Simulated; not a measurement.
## Generalised stacking fault on (112) of a Nb-Li solid solution (54 atoms): a reference run and its variants

The cell holds 54 atoms: 30 Nb and 24 Li. Its edges and angles: a = 8.820 Å, b = 4.801 Å, c = 25.224 Å, α = 90.0°, β = 85.5°, γ = 90.0°. It derives from Nb and Li. Bcc Nb lattice (a = 3.3949 Å, the value set for the mixture), cell with z along [112], 3 x 1 x 3 periods; the third cell vector is tilted by 0.667 of 1/2<111> (its sense, twinning or antitwinning, isn't checked) and lengthened by 0.2 Å, so the cell holds one fault; displaced by a Gaussian of 0.01 Å; 24 of 54 Nb sites given to Li at random (lattice constant by Vegard's rule between Nb and Li).

Geometry: as in the input.

Reference run: Kohn-Sham DFT, PBE, PAW (set soft_2), plane waves, cutoff 420 eV, k-mesh 2×4×1, fermi-dirac smearing of 0.1 eV.

- r.m.s. force component: 0.4855 eV/Å
- pressure: -10.23 GPa
- spacing of highest filled and lowest empty level: 0.0114 eV
- SCF cycles: 9
- time: 27 s on 8 threads of Intel Xeon Platinum 8488C (Sapphire Rapids), shared host

Variants, in no order:
A. support functions low
B. dispersion D4
C. functional LDA
D. cutoff 250 eV
E. Γ point alone

Q: Order the variants from the smallest to the largest r.m.s. change of the forces.

A, B, D, C, E.

```
                 variant  Δ force, r.m.s. (meV/Å)  share of r.m.s. force (%)
A. support functions low                     1.02                      0.211
        B. dispersion D4                     6.64                       1.37
        D. cutoff 250 eV                     20.0                       4.12
       C. functional LDA                     95.9                       19.8
        E. Γ point alone                      630                        130
```

The cell is under 6 Å thick along one periodic direction, so every atom has periodic images of itself close by, which move with it.

[Logs are printed without paths, hosts, clocks, repeated set-up lines and the standing remarks that a program may print on its own settings, such as how far it seeks lower states.]

[Hosts, paths, dates, database ids (printed as entryN), source tags and the programs' standing remarks are cut or masked in the printed files.]
